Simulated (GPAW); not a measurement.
# An H-terminated Ge(111) film of 14 planes: surface electronic structure, part 2 of 3

Wanted: the bands by layer, the work function or ionisation potential, and valence spectra of an H-terminated Ge(111) film of 14 planes.

GPAW 26.7.0; DFT, PBEsol, PAW datasets of GPAW, plane waves, scalar-relativistic.

So far, gap on the k-mesh (eV): step 2 (relaxation) 0.249.

### 3. Bands by layer

This is the main run. States are solved along the surface zone's path and weighed by where they lie along the normal, since photoemission sees the top layers.

run.py

```python
import json
import numpy as np
from ase import Atoms
from ase.parallel import paropen
from gpaw import GPAW, PW, FermiDirac, Mixer, MixerDif, setup_paths

setup_paths.insert(0, '.')
atoms = Atoms(['H', 'Ge', 'Ge', 'Ge', 'Ge', 'Ge', 'Ge', 'Ge', 'Ge', 'Ge', 'Ge', 'Ge', 'Ge', 'Ge', 'Ge', 'H'],
              cell=[[4.00081, 0.0, 0.0], [2.000405, 3.464803, 0.0], [0.0, 0.0, 37.516549]],
              scaled_positions=[[0.0, 0.0, 0.813355], [-0.0, -0.0, 0.771618], [0.666666, 0.666666, 0.750656], [0.666666, 0.666666, 0.685367], [0.333333, 0.333333, 0.663412], [0.333333, 0.333333, 0.597956], [0.0, 0.0, 0.576188], [0.0, 0.0, 0.510884], [0.666667, 0.666667, 0.489116], [0.666667, 0.666667, 0.423812], [0.333333, 0.333333, 0.402044], [0.333334, 0.333334, 0.336588], [0.0, 0.0, 0.314633], [0.0, 0.0, 0.249344], [0.666667, 0.666667, 0.228382], [0.666667, 0.666667, 0.186645]],
              pbc=(True, True, True))
params = dict(mode=PW(500),
              xc='PBEsol',
              kpts={'size': (6, 6, 1), 'gamma': True},
              occupations=FermiDirac(0.02),
              nbands=-20,
              maxiter=200,
              txt='gs.txt',
              mixer=Mixer(0.05, 8, 80))
atoms.calc = calc = GPAW(**params)
atoms.get_potential_energy()
ef = calc.get_fermi_level()
nk, ns = len(calc.get_ibz_k_points()), calc.get_number_of_spins()
out = dict(free=atoms.get_potential_energy(force_consistent=True), ef=ef, nel=calc.get_number_of_electrons(), cell=atoms.cell[:], frac=atoms.get_scaled_positions(wrap=False),
           eig=[[calc.get_eigenvalues(k, s) for k in range(nk)] for s in range(ns)], forces=atoms.get_forces(apply_constraint=False))
out['v'] = calc.get_electrostatic_potential().mean(axis=(0, 1))
out['site_potential'] = calc.get_atomic_electrostatic_potentials()
dos = calc.dos(shift_fermi_level=False)
e = ef + np.arange(-30, 12, 0.05)
out['e'], out['dos'] = e - ef, dos.raw_dos(e, width=0.12)
kpts = [[-0.333333, 0.333333, 0.0], [-0.375, 0.3125, 0.0], [-0.416667, 0.291667, 0.0], [-0.458333, 0.270833, 0.0], ..., [-0.354167, 0.291667, 0.0]]  # list cut here
bands = calc.fixed_density(kpts=kpts, symmetry='off', txt='bands.txt', convergence={'bands': -5})
out['band_e'] = [[bands.get_eigenvalues(k, s) for k in range(len(kpts))] for s in range(ns)]
bands.write('bands.gpw', mode='all')
with paropen('out.json', 'w') as f:
    json.dump(out, f, default=lambda a: a.tolist())
```

Started as:

```bash
$ gpaw-setup -f PBEsol H > setup.log
$ gpaw-setup -f PBEsol Ge > setup.log
$ OMP_NUM_THREADS=1 mpirun -n 2 gpaw python run.py > run.log
```

Numbers of over 12 decimals in the logs are rounded to 6 here.

The program printed:

```text
__  _  _
 | _ |_)|_||  |
 |__||  | ||/\| - 26.7.0

units:  Angstrom and eV
cores:  2
OpenMP: True

Versions:

Paths:
        _gpaw.cpython-312-x86_64-linux-gnu.so

Git-hashes:

OMP_NUM_THREADS: 1

Environment variables:
  GPAW_CPUPY:          False
  GPAW_DEBUG:          False
  GPAW_MPI_BACKEND:    cgpaw
  GPAW_MPI_OPTIONS:    None
  GPAW_NO_C_EXTENSION: False
  GPAW_NO_GPU_MPI:     False
  GPAW_TRACE:          False
  GPAW_USE_GPUS:       False

Input parameters:
  mode=PW(ecut=500.0),
  kpts=MonkhorstPack(size=(6, 6, 1), gamma=True),
  maxiter=200,
  mixer=Pulay(name='pulay', nmaxold=8, beta=0.05, weight=80, sigma=0.015, g_ss=None),
  nbands=-20,
  occupations=Occupations(name='fermi-dirac', width=0.02, fixmagmom=False),
  xc=XC(name='PBEsol')

Diagonalizing LCAO Hamiltonian
Converting LCAO to pw mode

       H

       Ge          Ge

                   Ge
             Ge

             Ge

       Ge

       Ge          Ge

                   Ge

             Ge

             Ge
       Ge

       Ge          Ge

                   H

Atoms  # Å, Bohr magnetons
|    | symbol |        x |        y |         z |    initial magnetic moments |
|----|--------|----------|----------|-----------|-----------------------------|
|  0 |      H | 0.000000 | 0.000000 | 30.514273 | ( 0.0000,  0.0000,  0.0000) |
|  1 |     Ge | 0.000000 | 0.000000 | 28.948445 | ( 0.0000,  0.0000,  0.0000) |
|  2 |     Ge | 4.000806 | 2.309866 | 28.162023 | ( 0.0000,  0.0000,  0.0000) |
|  3 |     Ge | 4.000806 | 2.309866 | 25.712605 | ( 0.0000,  0.0000,  0.0000) |
|  4 |     Ge | 2.000403 | 1.154933 | 24.888929 | ( 0.0000,  0.0000,  0.0000) |
|  5 |     Ge | 2.000403 | 1.154933 | 22.433246 | ( 0.0000,  0.0000,  0.0000) |
|  6 |     Ge | 0.000000 | 0.000000 | 21.616585 | ( 0.0000,  0.0000,  0.0000) |
|  7 |     Ge | 0.000000 | 0.000000 | 19.166605 | ( 0.0000,  0.0000,  0.0000) |
|  8 |     Ge | 4.000812 | 2.309870 | 18.349944 | ( 0.0000,  0.0000,  0.0000) |
|  9 |     Ge | 4.000812 | 2.309870 | 15.899964 | ( 0.0000,  0.0000,  0.0000) |
| 10 |     Ge | 2.000403 | 1.154933 | 15.083303 | ( 0.0000,  0.0000,  0.0000) |
| 11 |     Ge | 2.000409 | 1.154937 | 12.627620 | ( 0.0000,  0.0000,  0.0000) |
| 12 |     Ge | 0.000000 | 0.000000 | 11.803944 | ( 0.0000,  0.0000,  0.0000) |
| 13 |     Ge | 0.000000 | 0.000000 |  9.354526 | ( 0.0000,  0.0000,  0.0000) |
| 14 |     Ge | 4.000812 | 2.309870 |  8.568104 | ( 0.0000,  0.0000,  0.0000) |
| 15 |      H | 4.000812 | 2.309870 |  7.002276 | ( 0.0000,  0.0000,  0.0000) |

Unit cell  # Å
| periodic |        x |        y |         z |   lengths |    angles |
|----------|----------|----------|-----------|-----------|-----------|
|      yes | 4.000810 | 0.000000 |  0.000000 |  4.000810 | 90.000000 |
|      yes | 2.000405 | 3.464803 |  0.000000 |  4.000810 | 90.000000 |
|      yes | 0.000000 | 0.000000 | 37.516549 | 37.516549 | 59.999999 |

Number of symmetries: 1
Symmetry operations  # r_c * U_cc + t_c -> r_c
|   | kind |            matrix            |
|---|------|------------------------------|
| 0 |  E   |  1, 0, 0,  0, 1, 0,  0, 0, 1 |

BZ-sampling:
  Number of BZ points: 36
  Number of IBZ points: 20

  Monkhorst-Pack size: [6, 6, 1]
  Monkhorst-Pack shift: [0.083333, 0.083333, 0.0]

K-points  # in reciprocal-cell coordinates
|     |                                coordinates |     weight |
|-----|--------------------------------------------|------------|
|   0 | (  0.00000000,   0.00000000,   0.00000000) | 0.02777778 |
|   1 | (  0.00000000,   0.16666667,   0.00000000) | 0.05555556 |
|   2 | (  0.00000000,   0.33333333,   0.00000000) | 0.05555556 |
|   3 | (  0.00000000,   0.50000000,   0.00000000) | 0.02777778 |
|   4 | (  0.16666667,  -0.33333333,   0.00000000) | 0.05555556 |
|   5 | (  0.16666667,  -0.16666667,   0.00000000) | 0.05555556 |
|   6 | (  0.16666667,   0.00000000,   0.00000000) | 0.05555556 |
|   7 | (  0.16666667,   0.16666667,   0.00000000) | 0.05555556 |
|   8 | (  0.16666667,   0.33333333,   0.00000000) | 0.05555556 |
|   9 | (  0.16666667,   0.50000000,   0.00000000) | 0.05555556 |
| ... |                                            |            |
|  19 | (  0.50000000,   0.50000000,   0.00000000) | 0.02777778 |

Plane wave coefficients: 13331
Cutoff: 500.0 eV

Spin-components: 1 (collinear spins)
Bands:           49
Projectors:      76
Spin-degeneracy: 2
Datatype:        complex128

  Storage: CPU
  Wave functions: 209_030_080 bytes (104_515_040 per core)
  Projectors: 140_775_360 bytes (70_387_680 per core)

Parallelization:
  kpt:    2
  domain: 1
  band:   1

Density:
  Valence electrons: 58.0
  Components: 1
  Grid points: [ 21  21 196]
  Charge: 0.0  # |e|

Potential:
  Grid points: [ 21  21 196]

species:
  H:
    name:    Hydrogen
    Z:       1.0
    valence: 1
    core:    0
    charge:  0.0  # [|e|]
    compensation charges:
      type: gauss
      rc: 0.15  # [Å]
      lmax: 2
    cutoffs:
      filter: 0.85  # [Å]
      core: 0.53  # [Å]
    projectors
    | kind |    occ | energy [eV] | rcut [Å] |
    |------|--------|-------------|----------|
    |   1s |  1.000 |      -6.334 |    0.476 |
    |    s |        |      20.878 |    0.476 |
    |    p |        |       0.000 |    0.476 |

    Using partial waves for H as LCAO basis

  Ge:
    name:    Germanium
    Z:       32.0
    valence: 4
    core:    28
    charge:  0.0  # [|e|]
    compensation charges:
      type: gauss
      rc: 0.32  # [Å]
      lmax: 2
    cutoffs:
      filter: 1.77  # [Å]
      core: 3.42  # [Å]
    projectors
    | kind |    occ | energy [eV] | rcut [Å] |
    |------|--------|-------------|----------|
    |   4s |  2.000 |     -11.738 |    1.005 |
    |   4p |  2.000 |      -3.898 |    1.005 |
    |    s |        |      15.473 |    1.005 |
    |    p |        |      23.314 |    1.005 |
    |    d |        |       0.000 |    1.005 |

    Using partial waves for Ge as LCAO basis

Reference energy: -798805.127960  # eV

eigensolver:
  PPCG
  Converge bands: occupied
  niter=2

density mixing:
  Pulay-Mixer
  Linear mixing parameters: 0.05
  Old densities: 8
  Fourier metric: weight=80, sigma=0.015

occupation numbers:
  Fermi-Dirac:
    width: 0.0200  # eV

poisson solver:
  ecut: 4000.0  # eV

xc functional:
  name: PBEsol with 2 nearest neighbor stencil

Initialization done in: 5.407 s

convergence criteria:
- Maximum [total energy] change in last 3 cyles: 0.0005 eV / valence electron
- Maximum integral of absolute [dens]ity change: 0.0001 electrons / valence electron
- Maximum integral of absolute [eigenst]ate change: 4e-08 eV^2 / valence electron
maximum number of iterations: 200

SCF iterations
|iter     |     time |      energy | eigst |  dens |
|---------|----------|-------------|-------|-------|
|iter:   1|          |  -75.799181 | -0.28 |       |
|iter:   2|          |  -75.755361 | -1.99 | -0.88 |
|iter:   3|          |  -75.241840 | -2.55 | -0.90 |
|iter:   4|          |  -75.002674 | -2.31 | -1.08 |
|iter:   5|          |  -74.976948 | -3.24 | -1.64 |
|iter:   6|          |  -74.974531c| -3.78 | -1.75 |
|iter:   7|          |  -74.965269c| -3.85 | -1.98 |
|iter:   8|          |  -74.965655c| -4.24 | -1.96 |
|iter:   9|          |  -74.962900c| -4.52 | -2.35 |
|iter:  10|          |  -74.962671c| -5.54 | -2.75 |
|iter:  11|          |  -74.962450c| -5.33 | -2.87 |
|iter:  12|          |  -74.962448c| -6.61 | -3.45 |
|iter:  13|          |  -74.962451c| -6.98 | -3.51 |
|iter:  14|          |  -74.962452c| -7.49c| -3.76 |
|iter:  15|          |  -74.962453c| -7.85c| -3.90 |
|iter:  16|          |  -74.962454c| -7.77c| -4.00c|

Converged in 16 steps
SCF loop duration: 180.040 s (11.253 s/step)
Energy contributions relative to reference atoms: (reference = -798805.127960)

Energy contributions:
  Kinetic:         179.065588
  Coulomb:        -162.928356
  Zero:              0.007891
  External:          0.000000
  Xc:              -91.107554
  Entropy:          -0.000045
  Spinorbit:         0.000000
  ----------------------------
  Free energy:     -74.962476
  Extrapolated:    -74.962454

dipole moment: (-99.487712, -57.439256, 0.016350)  # |e|*Ang

Fermi level: 2.058
Eigenvalues  # (at kpt = [0.000, 0.000, 0.000])
| band index |      eig [eV] | occ [0-2] |
|------------|---------------|-----------|
|          0 |       -10.722 |     2.000 |
|        ... |               |           |
|         21 |         1.160 |     2.000 |
|         22 |         1.308 |     2.000 |
|         23 |         1.444 |     2.000 |
|         24 |         1.444 |     2.000 |
|         25 |         1.724 |     2.000 |
|         26 |         1.724 |     2.000 |
|         27 |         1.926 |     1.997 |
|         28 |         1.926 |     1.997 |
|         29 |         2.175 |     0.006 |
|         30 |         2.285 |     0.000 |
|         31 |         2.383 |     0.000 |
|         32 |         2.461 |     0.000 |
|         33 |         2.634 |     0.000 |
|         34 |         2.873 |     0.000 |
|         35 |         2.935 |     0.000 |
|         36 |         4.554 |     0.000 |
|        ... |               |           |
|         48 |         5.725 |     0.000 |

Gap: 0.249 eV
Transition (v -> c):
  (s=0, k=0, n=28, [0.00, 0.00, 0.00]) -> (s=0, k=0, n=29, [0.00, 0.00, 0.00])
No difference between direct/indirect transitions

Forces  # eV/Ang
|        x |        y |        z |
|----------|----------|----------|
|  0.00000 |  0.00000 |  0.00878 |  # H    0
| -0.00005 | -0.00003 | -0.01588 |  # Ge   1
|  0.00004 |  0.00002 | -0.00700 |  # Ge   2
|  0.00001 |  0.00001 | -0.00140 |  # Ge   3
| -0.00003 | -0.00002 |  0.01590 |  # Ge   4
|  0.00001 |  0.00001 |  0.03556 |  # Ge   5
| -0.00002 | -0.00001 |  0.02516 |  # Ge   6
|  0.00002 |  0.00001 | -0.01857 |  # Ge   7
| -0.00002 | -0.00001 |  0.01858 |  # Ge   8
| -0.00004 | -0.00002 | -0.02516 |  # Ge   9
|  0.00006 |  0.00003 | -0.03556 |  # Ge  10
| -0.00004 | -0.00002 | -0.01590 |  # Ge  11
|  0.00005 |  0.00003 |  0.00140 |  # Ge  12
|  0.00003 |  0.00002 |  0.00700 |  # Ge  13
| -0.00002 | -0.00001 |  0.01588 |  # Ge  14
| -0.00000 | -0.00000 | -0.00878 |  # H   15

Force computation time: 1.986  # s

timing:  # [seconds]
  Total:  636.558  # ━━━━━━━━━━━━━━━━━━━━━━━━━━━━━━━━━━━━━━━━━━━━━━━━━━━━━━━━
  Init:     5.002  # ╸
  SCF:    180.040  # ━━━━━━━━━━━━━━━━
  Forces:   1.986  #

Max RSS: 868.031  # MiB
```

Run time: 11 min. Hardware: 2 MPI ranks of Intel Xeon at 2.80GHz (Skylake/Cascade Lake), shared host.

This step gave:

```yaml
fermi_energy: 2.058 eV
gap_on_the_k_mesh: 0.2488 eV
ionisation_potential_upper_face: 4.263 eV
upper_vacuum_level_less_the_lowest_empty_level_kohn_sham_affinity: 4.014 eV
ionisation_potential_lower_face: 4.263 eV
```

A(k,E), total over k along the path and E. Zero: valence-band maximum.

Values in eV⁻¹, 12 rows by 16 columns, each cell a mean:
```
2.7 3.0 4.1 8.0 6.6 5.6 6.5 6.3 5.0 3.2 2.4 2.0 1.9 2.7 4.3 2.7
4.0 3.6 4.1 4.6 7.5 5.5 1.6 2.3 4.8 3.0 2.8 1.8 1.6 4.6 4.2 4.2
1.6 1.6 0.9 0.4 0.6 3.7 3.9 5.1 3.5 4.6 5.1 5.8 6.3 4.2 1.5 1.5
0.1 0.1 0.1 0.2 0.3 0.8 5.5 2.9 0.6 0.5 1.1 1.9 1.8 0.4 0.2 0.1
0.1 0.2 0.4 1.1 2.1 5.6 8.3 7.1 4.4 2.7 1.0 0.4 0.4 0.2 0.2 0.1
0.5 1.4 2.1 3.0 6.4 6.5 5.7 6.7 6.1 5.0 4.7 4.0 3.8 2.6 1.5 0.5
5.4 3.9 4.5 6.3 4.0 3.9 0.7 1.6 4.2 3.9 5.5 5.8 5.0 4.6 4.1 5.5
3.0 5.2 5.8 3.4 4.1 1.3 1.0 1.1 2.5 3.4 2.1 3.1 4.6 6.1 5.4 2.9
6.5 4.9 3.0 2.7 1.7 1.1 1.1 1.1 1.3 2.4 2.6 2.4 2.1 2.3 4.5 6.4
0.4 0.3 0.8 2.0 1.4 1.1 1.1 1.1 1.1 1.7 1.5 0.3 0.2 0.2 0.3 0.4
0.2 0.6 2.3 1.7 1.3 1.2 1.1 1.1 1.2 1.6 2.2 1.3 0.2 0.2 0.2 0.2
1.7 3.0 2.3 2.0 2.0 1.9 1.9 1.9 1.9 2.0 2.1 3.1 3.6 3.6 3.1 1.5
```
Columns: k along the path (Å⁻¹) from 0 to 2.48; rows upwards: E (eV) from -7.57 to 3.50.

A(k,E), top over k along the path and E. Zero: valence-band maximum.

Ten even steps from '0' (0.02 eV⁻¹) to '9' (1.76 eV⁻¹), each cell a mean:
```
444458955566666642222111123444
122223597444554222211122225321
433333347721001221111100143234
211111111451003776433333553212
000000000035135213445566520000
000000000004551000122233100000
000000000001420000000000000000
000000000124653100000000000000
000000011357995432100000000000
000001125667567554332111000000
000111255353125445543333321000
222223652531002532345555432222
322247424400000242123333454223
444673244111111134221222345544
567634541000000013432222235765
986554200011111101245666666689
100000001000000011000000000001
000000110111111110100000000000
000001111000000011110000000000
000011112222222221111000000000
000112212222222221222100000000
112222221111111112222222222211
```
Columns: k along the path (Å⁻¹) from 0 to 2.48; rows upwards: E (eV) from -7.57 to 3.50.

A(k,E), middle over k along the path and E. Zero: valence-band maximum.

Ten even steps from '_' (0.04 eV⁻¹) to '@' (3.29 eV⁻¹), each cell a mean:
```
--::::::--%%@@******++======++**==::..::::......::::::==::::
__..........==%%++----**####++--::--::............::++....__
::::--------==**@@@@==::....::::::..::::..______..==--::::::
++++========------**++..____--####++====++------==++======++
__....______________++++::==**==--++======++++++++==::::....
____________________..++****::____..::==++++++**==..________
______________________::##==..____________......____________
__________________..==**####==--::__________________________
____________..::::++**##%%##**======::..____________________
________::::..::****##%%@@@@##**++========----::..__________
__..::::....--**++++++++::--**++**++====--==========--::____
****==----==##++----++..____--==::==++++========--::::--++**
==--::::--**++::::**..________==--..::==**##**++++++========
__..::==##==::::++::............++::......::==++####++::..__
::--##%%++----==--..____________::==::..::::::::::==##**--::
@@%%++::......::................__::--::....________..++%%@@
____________::....______________....::..____________________
__________::::..__..............__....::____________________
________::::......________________......::__________________
______::::::..........................::::::________________
____::--::......____________________..::::::::______________
::----::::..............................::--++######**++--..
```
Columns: k along the path (Å⁻¹) from 0 to 2.48; rows upwards: E (eV) from -7.57 to 3.50.

Peaks of A(k,E) at the labelled points: for each region the eleven nearest the zero at most, each over 6 % of that point's highest, and the highest may be left out; weight and spread sum the levels within three half widths or 0.3 eV, so near peaks share levels. Peaks of the spectral function, the first 40 of 87 rows:

```
point  weight on  E (eV)  A (1/eV)  weight near the peak  rms spread of levels (eV)
    K      total   -4.27     12.23                     7                      0.129
    K      total   -3.55     7.011                     2                          0
    K      total   -2.67      10.7                     6                      0.145
    K      total   -2.39     10.66                     6                      0.145
    K      total    1.71     9.406                     3                       0.02
    K      total    2.45     7.992                     3                      0.059
    K      total    3.39     7.193                     3                      0.098
    K        top   -4.15     2.463                 0.991                      0.084
    K        top   -3.55     2.218                 0.661                          0
    K        top   -2.67     1.173                 0.585                      0.144
    K        top   -2.39      0.96                 0.585                      0.144
    K        top    1.71     0.704                 0.216                      0.021
    K        top    2.45     1.452                 0.539                      0.057
    K        top    3.39     1.635                 0.724                      0.101
    K     middle   -4.29     5.299                 2.319                      0.095
    K     middle   -3.55     0.546                 0.104                          0
    K     middle   -2.67     3.433                 2.154                      0.144
    K     middle   -2.39     4.193                 2.154                      0.144
    K     middle    1.71     3.946                 1.278                       0.02
    K     middle    2.45      1.19                 0.447                      0.061
    K     middle    3.39     1.914                 0.832                        0.1
    Γ      total   -1.87     3.793                     1                          0
    Γ      total   -1.19     11.51                     6                      0.119
    Γ      total   -1.01     10.48                     8                      0.196
    Γ      total   -0.77     10.13                     7                        0.2
    Γ      total   -0.49     9.953                     7                      0.218
    Γ      total   -0.19     9.391                     6                      0.198
    Γ      total   -0.01     9.324                     5                      0.167
    Γ      total    0.45     8.748                     5                      0.156
    Γ      total    0.69     6.061                     4                      0.188
    Γ      total    0.97     6.904                     3                       0.13
    Γ      total    2.73     9.145                     4                       0.14
    Γ        top   -3.13     0.528                 0.158                          0
    Γ        top   -1.87     0.626                 0.174                          0
    Γ        top   -0.99     1.775                 1.111                      0.172
    Γ        top   -0.77     2.104                 1.467                      0.198
    Γ        top   -0.49     2.008                 1.409                      0.212
    Γ        top   -0.21     1.446                  0.89                       0.18
    Γ        top    0.45     1.495                 0.784                      0.145
    Γ        top    0.69     1.206                 0.773                      0.183
```

[end of part 2 of 3]

[Logs are printed without paths, hosts, clocks, repeated set-up lines and the standing remarks that a program may print on its own settings, such as how far it seeks lower states.]

[Hosts, paths, dates, database ids (printed as entryN), source tags and the programs' standing remarks are cut or masked in the printed files.]

[Maps of the electrostatic potential energy from the unnamed code leave out the sawtooth potential of an applied field or a dipole correction, so their vacuum need not be flat; work functions include it.]
